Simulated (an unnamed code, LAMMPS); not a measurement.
# Amorphous Si0.30C0.70 (96 atoms): cost and accuracy of settings, part 2 of 2

One fixed geometry of amorphous Si0.30C0.70 (96 atoms) is solved on a ladder of settings. A setting counts as converged where the r.m.s. difference of forces stays under 1 % of the r.m.s. force.

unnamed code; Kohn-Sham DFT, PBE, PAW (set soft_2), plane waves.

The cell: 29 Si and 67 C. The quench rate of 50 K/ps is orders of magnitude faster than experiment. The starting topology of bonds comes from the classical model.

So far. Step 7 (Accuracy high): Forces differ from the reference by 0.005 meV/Å r.m.s., 6.0e-4 % of their size, well within a tolerance of 1 %. Step 8 (Another setting: scf.eigensolver.kind = "davidson"): Forces differ from the reference by 0.004 meV/Å r.m.s., 4.0e-4 % of their size, well within a tolerance of 1 %.

### Step 10. The reference in detail (continued)

ELF in the ac plane at fractional y = 0.175, with atoms of Si and C within 0.2 Å of it. It is the smooth field of the valence electrons, not physical close to the nuclei.

Ten even steps from '_' (0.02) to '@' (0.91), each cell a mean:
```
..--####**::____________..==##@@%%%%++--::--**%%%%%%**::
::**####**==::......____..--++****++::....::--==++==..__
**##--..**##******==..____..::--::......----::....____::
%%%%++==%%@@**##%%##--______........::==++++--....::--**
@@@@%%##%%**..--####--____..----==++**####**==--==++++##
**##++==****==++##**::____::==**%%%%@@%%##**++++####====
--==--::==##%%%%##==..____..==**%%@@@@%%**++++++##%%**==
++==::..::++####**::..____..::==++****++++==--==**%%%%##
++--....::======--::::....::::::::::::::::....::==##%%##
::..::==######++------==++****==--........::::--==++++==
__..++##%%@@@@##----==++%%@@%%**==--::--++**##%%##++--..
__--**==--##%%##::..--++%%@@%%++==--::==##++--##%%##--__
..==**==..==##++..__..--**##**++--::..--**--..==##++..__
__::==**####**==______..--++**++--..__::++%%%%%%**::____
____::--++++--..________::--====::__..--**%%%%%%**--____
............______________..........--##%%==::**%%**--::
**++--------==++++--..______..::::--++%%@@##++%%@@%%====
%%%%****######%%%%**--::----==++**++==**%%####%%%%++::==
%%%%**%%%%--++@@@@##==++####**##@@%%++--==----++==::----
++====**##--++@@@@**--##@@@@====%%%%++..____::==****==--
--....--**##%%@@%%++--##@@@@====##**::____..==##@@@@@@**
--____..--**##%%%%**++**##**##%%%%++::__..==**####%%@@##
::______..::--++****++--::--++##****==::::++%%**::==%%##
....----::..__..::--::....--******##**--::++%%%%**##%%**
```
Columns run along a (9.8 Å), rows up along c (9.8 Å). Atoms in or near the plane, at fractional coordinates: Si at (0.93, 0.22), C at (0.20, 0.20), C at (0.23, 0.79), C at (0.79, 0.48), C at (0.10, 0.87), C at (0.53, 0.16), C at (0.87, 0.05), C at (0.79, 0.34), C at (0.15, 0.49).

Mean Löwdin charges: C -0.28, Si +0.77 e (they miss 0.95 % of the electrons, so they add up to more than the cell's charge). Within 0.4 eV of the Fermi level the largest share is C p (64 % of the projected weight).

### Step 11. Local order

Bonds and neighbours are counted at the geometry of the runs.

Density 2.83 g/cm³, 9.904 Å³ an atom.

Pair distribution functions g(r), in bins of 0.2 Å:

```csv
r (Å),total,C-C,C-Si,Si-Si
1.40,1.88,3.85,0.00,0.00
1.60,0.73,1.51,0.00,0.00
1.80,0.79,0.00,1.88,0.00
2.00,1.07,0.00,2.54,0.00
2.20,0.09,0.03,0.13,0.17
2.40,0.42,0.63,0.00,1.25
2.60,1.44,2.20,0.76,0.54
2.80,1.10,0.61,1.90,0.00
3.00,1.52,1.06,1.62,3.50
3.20,1.16,1.14,0.96,2.21
3.40,0.98,1.11,0.81,1.09
3.60,1.04,1.19,0.91,0.91
3.80,1.00,1.07,0.96,0.80
4.00,0.92,1.00,0.90,0.57
4.20,0.82,0.88,0.83,0.51
4.40,1.01,1.06,0.92,1.21
4.60,0.97,0.92,0.99,1.10
4.80,0.95,0.95,0.99,0.70
```

A closer look about Si5, picked at random: 15 atoms, nearest first, numbered in the order of the input, with positions taken from that point.

```csv
atom,x,y,z,distance (Å),Löwdin charge (e),Fx,Fy,Fz (eV/Å)
Si5,0.00,0.00,0.00,0.00,0.37,0.51,-0.19,1.30
C30,-0.68,-0.05,-1.83,1.95,-0.39,-1.01,0.81,-2.60
C66,0.37,0.14,1.93,1.97,-0.67,0.70,-0.17,0.27
Si1,-2.09,-1.03,0.54,2.39,0.23,0.39,0.88,0.10
Si27,1.30,-2.08,0.30,2.47,0.71,-1.02,0.88,-0.48
Si4,0.91,2.27,-0.72,2.55,0.78,-0.42,-0.88,0.64
C91,1.77,0.43,2.14,2.81,0.09,-0.04,0.03,0.03
C50,-2.15,0.23,-1.80,2.82,-0.24,0.15,-0.03,0.47
C73,0.12,0.81,-2.72,2.84,0.06,0.13,-1.83,1.19
C49,2.69,0.31,0.97,2.88,-0.23,0.49,-0.21,1.09
Si21,-0.42,-1.72,-2.53,3.08,0.89,-0.49,-0.33,0.53
Si19,-0.67,1.44,2.68,3.11,1.01,-1.14,0.21,0.97
C55,0.09,-2.90,-1.17,3.13,-0.62,1.87,-0.02,-0.10
C60,2.94,-1.06,0.41,3.15,-0.34,-0.51,0.38,0.12
Si8,-0.09,-1.46,2.83,3.19,1.08,-0.30,0.04,0.04
```

### Step 12. What came out

```
free energy per atom        : -366.4126 eV/atom
pressure                    : -1.352 GPa
r.m.s. force component      : 0.9129 eV/Å
wall time of the 6 DFT runs : 12 min
```

**Reading.** Tightening the reference moves its forces by 0.046 % with a cutoff of 600 eV and 6.0e-4 % with the preset high at the same cutoff, within the tolerance. No finished run tests a denser k-mesh on its own, so convergence there is open, and in a cell without a clear gap sampling can be the largest error. Of the other numerical variants, scf.eigensolver.kind = "davidson" (4.0e-4 %) stays within 1 % of the reference. Dispersion D4 (8.7 %) is in doubt, since the dispersion model switches parameters near this geometry. The change to own harder PAW set (820 eV) moves the forces by 2.5 meV/Å r.m.s. (0.28 %). Left aside here: dispersion D4 (79 meV/Å).

39 levels are partly filled, by over 2 % (on the run's k-points): no clear gap opens at this level. Levels of broken or missing bonds inside a gap of the host would look the same.

What to keep in mind: The geometry was minimised with a classical potential after classical dynamics and isn't relaxed at this level: its force components are 0.91 eV/Å r.m.s. The stress is far from hydrostatic: its diagonal is -4.1, 0.5, -0.4 GPa, compression counted positive.

Wall times in the study that this comes from, which may hold more runs than are used here (Si29C67, 96 atoms), on shared hosts:

| program | run | level | k-mesh | cutoff | hardware | runs | wall time |
| --- | --- | --- | --- | --- | --- | --- | --- |
| unnamed code | SCF and DOS | PBE | 2×2×2 | 420 eV | 4 threads of AMD EPYC 7B13 (Zen 3) | 3 | 82 s to 1.9 min each |
| unnamed code | SCF and DOS | PBE | 2×2×2 | 600 eV | 4 threads of AMD EPYC 7B13 (Zen 3) | 1 | 2.5 min |
| unnamed code | SCF and DOS | PBE+D4 | 2×2×2 | 420 eV | 4 threads of AMD EPYC 7B13 (Zen 3) | 1 | 79 s |
| unnamed code | SCF and DOS | PBE | 2×2×2 | 820 eV | 4 threads of AMD EPYC 7B13 (Zen 3) | 1 | 3.9 min |

[Logs are printed without paths, hosts, clocks, repeated set-up lines and the standing remarks that a program may print on its own settings, such as how far it seeks lower states.]

[Hosts, paths, dates, database ids (printed as entryN), source tags and the programs' standing remarks are cut or masked in the printed files.]
